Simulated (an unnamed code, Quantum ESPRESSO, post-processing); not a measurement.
# F-SiC-F chair, 1 layer against a metal electrode, part 3 of 4

Aim: potential against charge for F-SiC-F chair, 1 layer facing a metal electrode, and the capacitance that follows.

Quantum ESPRESSO 7.5; plane-wave DFT, PBE, GBRV ultrasoft pseudopotentials; geometry by the unnamed code with PAW datasets.

So far. Step 3 (Ground state: charge -0.0247 e): Gauss's law asks for a slope of 180.95 q/A = -0.514 eV/Å in the gap; the run gives -0.513. Step 4 (Self-consistent run: charge -0.0124 e): The electrode's potential over the Fermi level goes from 2.991 to 4.357 eV, the far face's from 5.572 to 5.601 eV.

### 5. Self-consistent run

File q2.in:

```
&control
  prefix = 'q2'
  outdir = './out'
  pseudo_dir = './pseudo'
  calculation = 'scf'
  tprnfor = .true.
/
&system
  ibrav = 0
  nat = 4
  ntyp = 3
  ecutwfc = 40
  ecutrho = 200
  occupations = 'smearing'
  smearing = 'fd'
  degauss = 0.004
  assume_isolated = 'esm'
  esm_bc = 'bc3'
  tot_charge = 0.0
/
&electrons
  conv_thr = 1e-08
  mixing_beta = 0.4
  electron_maxstep = 120
  mixing_mode = 'local-TF'
  startingpot = 'file'
/
ATOMIC_SPECIES
  F   18.9984  f_pbe_v1.4.uspp.F.UPF
  C   12.0110  c_pbe_v1.2.uspp.F.UPF
  Si  28.0850  si_pbe_v1.uspp.F.UPF
CELL_PARAMETERS angstrom
  3.16838999292806 -0.00000000000000 0.00000000000000
  -1.58419499646403 2.74390622297210 -0.00000000000000
  0.00000000000000 -0.00000000000000 19.63333333330000
ATOMIC_POSITIONS crystal
  F   0.666666666667 0.333333333333 0.060959867315
  C   0.666666666667 0.333333333333 0.134027742183
  Si  0.333333333333 0.666666666667 0.163000227233
  F   0.333333333333 0.666666666667 0.244642849154
K_POINTS automatic
  24 24 1 0 0 0
```

Started as:

```sh
> cp -r out/q1.save out/q2.save
> OMP_NUM_THREADS=1 mpirun -n 2 pw.x -nk 2 -in q2.in > q2.out
```

The log of the run:

```text
[banner, memory and clock lines left out]
Program PWSCF v.7.5 starts
[...]
Message from routine setup:
[...]
number of electrons       =        22.00
     number of Kohn-Sham states=           15
     kinetic-energy cutoff     =      40.0000  Ry
     charge density cutoff     =     200.0000  Ry
[...]
number of k points=    61  Fermi-Dirac smearing, width (Ry)=  0.0040
[...]
Dense  grid:    55229 G-vectors     FFT dimensions: (  27,  27, 180)
[...]
The initial density is read from file :
[...]
negative rho (up, down):  6.063E-04 0.000E+00
     Starting wfcs are   16 randomized atomic wfcs
[...]
negative rho (up, down):  5.620E-04 0.000E+00
[...]
estimated scf accuracy    <       0.00092932 Ry
[...]
negative rho (up, down):  5.047E-04 0.000E+00
[...]
estimated scf accuracy    <       0.00055033 Ry
[...]
negative rho (up, down):  5.670E-04 0.000E+00
[...]
estimated scf accuracy    <       0.00016693 Ry
[...]
negative rho (up, down):  5.529E-04 0.000E+00
[...]
estimated scf accuracy    <       0.00003711 Ry
[...]
negative rho (up, down):  5.170E-04 0.000E+00
[...]
estimated scf accuracy    <       0.00002084 Ry
[...]
negative rho (up, down):  5.075E-04 0.000E+00
[...]
estimated scf accuracy    <       0.00000773 Ry
[...]
negative rho (up, down):  4.912E-04 0.000E+00
[...]
estimated scf accuracy    <       0.00000248 Ry
[...]
negative rho (up, down):  5.026E-04 0.000E+00
[...]
estimated scf accuracy    <       0.00000138 Ry
[...]
negative rho (up, down):  5.247E-04 0.000E+00
[...]
estimated scf accuracy    <       0.00000032 Ry
[...]
negative rho (up, down):  5.524E-04 0.000E+00
[...]
estimated scf accuracy    <       0.00000050 Ry
[...]
negative rho (up, down):  5.666E-04 0.000E+00
[...]
estimated scf accuracy    <       0.00000010 Ry
[...]
negative rho (up, down):  5.893E-04 0.000E+00
[...]
estimated scf accuracy    <       0.00000009 Ry
[...]
negative rho (up, down):  5.972E-04 0.000E+00
[...]
estimated scf accuracy    <       0.00000002 Ry
[...]
negative rho (up, down):  5.978E-04 0.000E+00
[...]
estimated scf accuracy    <       0.00000001 Ry
[...]
negative rho (up, down):  6.141E-04 0.000E+00
[...]
the Fermi energy is    -6.6481 ev
!    total energy              =    -118.38789990 Ry
     estimated scf accuracy    <          5.2E-09 Ry
     smearing contrib. (-TS)   =      -0.00000000 Ry
     internal energy E=F+TS    =    -118.38789990 Ry
[...]
one-electron contribution =   -4483.08835708 Ry
     hartree contribution      =    2244.40483409 Ry
     xc contribution           =     -26.66169684 Ry
     ewald contribution        =    2146.95731993 Ry
     convergence has been achieved in  15 iterations
     negative rho (up, down):  6.141E-04 0.000E+00
[...]
Total force =     0.012582     Total SCF correction =     0.000076
[...]
```

This step gave:

| Property | Result |
| --- | --- |
| Fermi energy | -6.648 eV |
| vacuum line at the lower end of the cell, over the Fermi level | 6.541 eV |
| slope of the potential above | 4.88e-5 eV/Å |
| vacuum line at the upper end of the cell, over the Fermi level | 6.648 eV |

The run needed 15 iterations to bring the estimated error under 1e-08 Ry.

The electrode's potential over the Fermi level goes from 4.357 to 6.648 eV, the far face's from 5.601 to 6.541 eV. The neutral sheet has a gap, in which the smearing places the Fermi level.

### 6. SCF with pw.x: charge 0.0124 e

q3.in is the input of step 5 with these lines changed:

```diff
@@ -1,3 +1,3 @@
 &control
-  prefix = 'q2'
+  prefix = 'q3'
   outdir = './out'
@@ -18,3 +18,3 @@
   esm_bc = 'bc3'
-  tot_charge = 0.0
+  tot_charge = 0.0124
 /
```

Started as:

```sh
> cp -r out/q2.save out/q3.save
> OMP_NUM_THREADS=1 mpirun -n 2 pw.x -nk 2 -in q3.in > q3.out
```

The log of the run:

```text
[banner, memory and clock lines left out]
Program PWSCF v.7.5 starts
[...]
Message from routine setup:
[...]
number of electrons       =        21.99
     number of Kohn-Sham states=           15
     kinetic-energy cutoff     =      40.0000  Ry
     charge density cutoff     =     200.0000  Ry
[...]
number of k points=    61  Fermi-Dirac smearing, width (Ry)=  0.0040
[...]
Dense  grid:    55229 G-vectors     FFT dimensions: (  27,  27, 180)
[...]
The initial density is read from file :
[...]
negative rho (up, down):  6.137E-04 0.000E+00
     Starting wfcs are   16 randomized atomic wfcs
[...]
negative rho (up, down):  5.825E-04 0.000E+00
[...]
estimated scf accuracy    <       0.00085986 Ry
[...]
negative rho (up, down):  5.598E-04 0.000E+00
[...]
estimated scf accuracy    <       0.00050306 Ry
[...]
negative rho (up, down):  6.791E-04 0.000E+00
[...]
estimated scf accuracy    <       0.00016508 Ry
[...]
negative rho (up, down):  6.566E-04 0.000E+00
[...]
estimated scf accuracy    <       0.00003570 Ry
[...]
negative rho (up, down):  5.400E-04 0.000E+00
[...]
estimated scf accuracy    <       0.00002167 Ry
[...]
negative rho (up, down):  5.358E-04 0.000E+00
[...]
estimated scf accuracy    <       0.00000797 Ry
[...]
negative rho (up, down):  5.281E-04 0.000E+00
[...]
estimated scf accuracy    <       0.00000196 Ry
[...]
negative rho (up, down):  5.274E-04 0.000E+00
[...]
estimated scf accuracy    <       0.00000091 Ry
[...]
negative rho (up, down):  5.361E-04 0.000E+00
[...]
estimated scf accuracy    <       0.00000025 Ry
[...]
negative rho (up, down):  5.538E-04 0.000E+00
[...]
estimated scf accuracy    <       0.00000019 Ry
[...]
negative rho (up, down):  5.734E-04 0.000E+00
[...]
estimated scf accuracy    <       0.00000011 Ry
[...]
negative rho (up, down):  5.894E-04 0.000E+00
[...]
estimated scf accuracy    <       0.00000005 Ry
[...]
negative rho (up, down):  6.047E-04 0.000E+00
[...]
estimated scf accuracy    <       0.00000003 Ry
[...]
negative rho (up, down):  6.113E-04 0.000E+00
[...]
estimated scf accuracy    <       0.00000002 Ry
[...]
negative rho (up, down):  6.170E-04 0.000E+00
[...]
the Fermi energy is    -8.9648 ev
!    total energy              =    -118.38039844 Ry
     estimated scf accuracy    <          3.3E-09 Ry
     smearing contrib. (-TS)   =      -0.00015169 Ry
     internal energy E=F+TS    =    -118.38024675 Ry
[...]
one-electron contribution =   -4480.98318527 Ry
     hartree contribution      =    2242.29617101 Ry
     xc contribution           =     -26.65055242 Ry
     ewald contribution        =    2146.95731993 Ry
     convergence has been achieved in  15 iterations
     negative rho (up, down):  6.170E-04 0.000E+00
[...]
Total force =     0.008486     Total SCF correction =     0.000277
[...]
```

This step gave:

| Item | Value |
| --- | --- |
| Fermi energy | -8.965 eV |
| vacuum line at the lower end of the cell, over the Fermi level | 7.496 eV |
| slope of the potential above | 0.2579 eV/Å |
| vacuum line at the upper end of the cell, over the Fermi level | 8.965 eV |

The electrode's potential over the Fermi level goes from 6.648 to 8.965 eV, the far face's from 6.541 to 7.496 eV. The neutral sheet has a gap, in which the smearing places the Fermi level.

### 7. Self-consistent run: charge 0.0247 e

q4.in is the input of step 6 with these lines changed:

```diff
@@ -1,3 +1,3 @@
 &control
-  prefix = 'q3'
+  prefix = 'q4'
   outdir = './out'
@@ -18,3 +18,3 @@
   esm_bc = 'bc3'
-  tot_charge = 0.0124
+  tot_charge = 0.0247
 /
```

Started as:

```sh
> cp -r out/q3.save out/q4.save
> OMP_NUM_THREADS=1 mpirun -n 2 pw.x -nk 2 -in q4.in > q4.out
```

The log of the run:

```text
[banner, memory and clock lines left out]
Program PWSCF v.7.5 starts
[...]
Message from routine setup:
[...]
number of electrons       =        21.98
     number of Kohn-Sham states=           15
     kinetic-energy cutoff     =      40.0000  Ry
     charge density cutoff     =     200.0000  Ry
[...]
number of k points=    61  Fermi-Dirac smearing, width (Ry)=  0.0040
[...]
Dense  grid:    55229 G-vectors     FFT dimensions: (  27,  27, 180)
[...]
The initial density is read from file :
[...]
negative rho (up, down):  6.167E-04 0.000E+00
     Starting wfcs are   16 randomized atomic wfcs
[...]
negative rho (up, down):  5.903E-04 0.000E+00
[...]
estimated scf accuracy    <       0.00085358 Ry
[...]
negative rho (up, down):  5.702E-04 0.000E+00
[...]
estimated scf accuracy    <       0.00050406 Ry
[...]
negative rho (up, down):  6.294E-04 0.000E+00
[...]
estimated scf accuracy    <       0.00016150 Ry
[...]
negative rho (up, down):  6.187E-04 0.000E+00
[...]
estimated scf accuracy    <       0.00003273 Ry
[...]
negative rho (up, down):  5.473E-04 0.000E+00
[...]
estimated scf accuracy    <       0.00001914 Ry
[...]
negative rho (up, down):  5.395E-04 0.000E+00
[...]
estimated scf accuracy    <       0.00000997 Ry
[...]
negative rho (up, down):  5.321E-04 0.000E+00
[...]
estimated scf accuracy    <       0.00000179 Ry
[...]
negative rho (up, down):  5.356E-04 0.000E+00
[...]
estimated scf accuracy    <       0.00000085 Ry
[...]
negative rho (up, down):  5.463E-04 0.000E+00
[...]
estimated scf accuracy    <       0.00000024 Ry
[...]
negative rho (up, down):  5.559E-04 0.000E+00
[...]
estimated scf accuracy    <       0.00000013 Ry
[...]
negative rho (up, down):  5.814E-04 0.000E+00
[...]
estimated scf accuracy    <       0.00000010 Ry
[...]
negative rho (up, down):  5.928E-04 0.000E+00
[...]
estimated scf accuracy    <       0.00000003 Ry
[...]
negative rho (up, down):  5.977E-04 0.000E+00
[...]
estimated scf accuracy    <       0.00000002 Ry
[...]
negative rho (up, down):  6.197E-04 0.000E+00
[...]
the Fermi energy is   -10.3561 ev
!    total energy              =    -118.37166255 Ry
     estimated scf accuracy    <          7.3E-09 Ry
     smearing contrib. (-TS)   =      -0.00023658 Ry
     internal energy E=F+TS    =    -118.37142598 Ry
[...]
one-electron contribution =   -4478.89381505 Ry
     hartree contribution      =    2240.20443318 Ry
     xc contribution           =     -26.63936403 Ry
     ewald contribution        =    2146.95731993 Ry
     convergence has been achieved in  14 iterations
     negative rho (up, down):  6.197E-04 0.000E+00
[...]
Total force =     0.012600     Total SCF correction =     0.000159
[...]
```

This step gave:

* Fermi energy: -10.36 eV
* vacuum line at the lower end of the cell, over the Fermi level: 7.536 eV
* slope of the potential above: 0.5136 eV/Å
* vacuum line at the upper end of the cell, over the Fermi level: 10.36 eV

The electrode's potential over the Fermi level goes from 8.965 to 10.356 eV, the far face's from 7.496 to 7.536 eV.

### 8. Ground state: charge 0.0495 e

q5.in is the input of step 7 with these lines changed:

```diff
@@ -1,3 +1,3 @@
 &control
-  prefix = 'q4'
+  prefix = 'q5'
   outdir = './out'
@@ -18,3 +18,3 @@
   esm_bc = 'bc3'
-  tot_charge = 0.0247
+  tot_charge = 0.0495
 /
```

Started as:

```sh
> cp -r out/q4.save out/q5.save
> OMP_NUM_THREADS=1 mpirun -n 2 pw.x -nk 2 -in q5.in > q5.out
```

The log of the run:

```text
[banner, memory and clock lines left out]
Program PWSCF v.7.5 starts
[...]
Message from routine setup:
[...]
number of electrons       =        21.95
     number of Kohn-Sham states=           15
     kinetic-energy cutoff     =      40.0000  Ry
     charge density cutoff     =     200.0000  Ry
[...]
number of k points=    61  Fermi-Dirac smearing, width (Ry)=  0.0040
[...]
Dense  grid:    55229 G-vectors     FFT dimensions: (  27,  27, 180)
[...]
The initial density is read from file :
[...]
negative rho (up, down):  6.190E-04 0.000E+00
     Starting wfcs are   16 randomized atomic wfcs
[...]
negative rho (up, down):  5.527E-04 0.000E+00
[...]
estimated scf accuracy    <       0.00353579 Ry
[...]
negative rho (up, down):  5.544E-04 0.000E+00
[...]
estimated scf accuracy    <       0.00213907 Ry
[...]
negative rho (up, down):  8.651E-04 0.000E+00
[...]
estimated scf accuracy    <       0.00060984 Ry
[...]
negative rho (up, down):  7.636E-04 0.000E+00
[...]
estimated scf accuracy    <       0.00014199 Ry
[...]
negative rho (up, down):  6.212E-04 0.000E+00
[...]
estimated scf accuracy    <       0.00008601 Ry
[...]
negative rho (up, down):  5.784E-04 0.000E+00
[...]
estimated scf accuracy    <       0.00002473 Ry
[...]
negative rho (up, down):  5.097E-04 0.000E+00
[...]
estimated scf accuracy    <       0.00000681 Ry
[...]
negative rho (up, down):  4.711E-04 0.000E+00
[...]
estimated scf accuracy    <       0.00000311 Ry
[...]
negative rho (up, down):  4.958E-04 0.000E+00
[...]
estimated scf accuracy    <       0.00000094 Ry
[...]
negative rho (up, down):  5.297E-04 0.000E+00
[...]
estimated scf accuracy    <       0.00000042 Ry
[...]
negative rho (up, down):  5.557E-04 0.000E+00
[...]
estimated scf accuracy    <       0.00000018 Ry
[...]
negative rho (up, down):  5.823E-04 0.000E+00
[...]
estimated scf accuracy    <       0.00000010 Ry
[...]
negative rho (up, down):  6.050E-04 0.000E+00
[...]
estimated scf accuracy    <       0.00000005 Ry
[...]
negative rho (up, down):  6.212E-04 0.000E+00
[...]
estimated scf accuracy    <       0.00000002 Ry
[...]
negative rho (up, down):  6.245E-04 0.000E+00
[...]
the Fermi energy is   -13.1217 ev
!    total energy              =    -118.35026106 Ry
     estimated scf accuracy    <          4.1E-09 Ry
     smearing contrib. (-TS)   =      -0.00034647 Ry
     internal energy E=F+TS    =    -118.34991459 Ry
[...]
one-electron contribution =   -4474.67146667 Ry
     hartree contribution      =    2235.98056493 Ry
     xc contribution           =     -26.61633278 Ry
     ewald contribution        =    2146.95731993 Ry
     convergence has been achieved in  15 iterations
     negative rho (up, down):  6.245E-04 0.000E+00
[...]
Total force =     0.028550     Total SCF correction =     0.000101
[...]
```

This step gave:

| Property | Result |
| --- | --- |
| Fermi energy | -13.12 eV |
| vacuum line at the lower end of the cell, over the Fermi level | 7.571 eV |
| slope of the potential above | 1.029 eV/Å |
| vacuum line at the upper end of the cell, over the Fermi level | 13.12 eV |

The electrode's potential over the Fermi level goes from 10.356 to 13.121 eV, the far face's from 7.536 to 7.571 eV.

Gauss's law asks for a slope of 180.95 q/A = 1.030 eV/Å in the gap; the run gives 1.029.

Each curve counts from the Fermi level of its own run.

The potential energy (potential at -0.0247 e) oscillates, so the rows of the table below give means over windows of 1 Å about each position, cut where the curve ends. Its maxima inside the range that stand out by 2 % of the span (Å: eV): 1.8: -0.559, 4.2: -1.18, 6.0: 4.81. Its minima: 1.2: -4.07, 2.8: -17.1, 4.8: -4.65.

The runs together. Potential energy against z; means over each step:

```
z (Å)  potential at -0.0247 e (eV)  potential at -0.0124 e (eV)  potential at 0 e (eV)  potential at 0.0124 e (eV)  potential at 0.0247 e (eV)  potential at 0.0495 e (eV)
   -9                         5.57                         5.60                   6.54                        7.50                        7.54                        7.57
   -8                         5.57                         5.60                   6.54                        7.50                        7.54                        7.57
   -7                         5.57                         5.60                   6.54                        7.50                        7.54                        7.57
   -6                         5.57                         5.60                   6.54                        7.50                        7.54                        7.57
   -5                         5.57                         5.60                   6.54                        7.50                        7.54                        7.57
   -4                         5.57                         5.60                   6.54                        7.50                        7.54                        7.57
   -3                         5.57                         5.60                   6.54                        7.50                        7.54                        7.57
   -2                         5.57                         5.60                   6.54                        7.50                        7.54                        7.57
   -1                         5.57                         5.60                   6.54                        7.49                        7.53                        7.57
    0                         5.33                         5.36                   6.30                        7.26                        7.30                        7.33
    1                       -0.825                       -0.793                  0.150                        1.10                        1.14                        1.18
    2                        -4.10                        -4.06                  -3.12                       -2.16                       -2.11                       -2.07
    3                        -15.3                        -15.2                  -14.3                       -13.3                       -13.3                       -13.2
    4                        -4.64                        -4.52                  -3.49                       -2.44                       -2.31                       -2.09
    5                        -1.33                        -1.11                 0.0164                        1.17                        1.41                        1.84
    6                         4.67                         5.07                   6.39                        7.73                        8.15                        8.96
    7                         4.43                         5.08                   6.64                        8.23                        8.90                        10.2
    8                         3.92                         4.83                   6.65                        8.50                        9.42                        11.2
    9                         3.41                         4.57                   6.65                        8.75                        9.94                        12.3
```

### 9. Potential against charge, and the capacitance

Electrode's potential less the Fermi level against charge of the slab:

```
charge of the slab (1e13 e/cm²)  electrode's potential less the Fermi level (eV)
                          -2.84                                             2.99
                          -1.43                                             4.36
                           0.00                                             6.65
                           1.43                                             8.96
                           2.84                                             10.4
                           5.69                                             13.1
```

Slopes between neighbouring charges; a slope that includes zero charge spans the gap. The differential capacitance by charge of the slab:

| charge of the slab (1e13 e/cm²) | differential capacitance (μF/cm²) |
| --- | --- |
| -2.13 | 1.66 |
| -0.71 | 0.998 |
| 0.71 | 0.986 |
| 2.13 | 1.63 |
| 4.27 | 1.65 |

[end of part 3 of 4]

[Logs are printed without paths, hosts, clocks, repeated set-up lines and the standing remarks that a program may print on its own settings, such as how far it seeks lower states.]

[Hosts, paths, dates, database ids (printed as entryN), source tags and the programs' standing remarks are cut or masked in the printed files.]

[Maps of the electrostatic potential energy from the unnamed code leave out the sawtooth potential of an applied field or a dipole correction, so their vacuum need not be flat; planar profiles and work functions include it.]
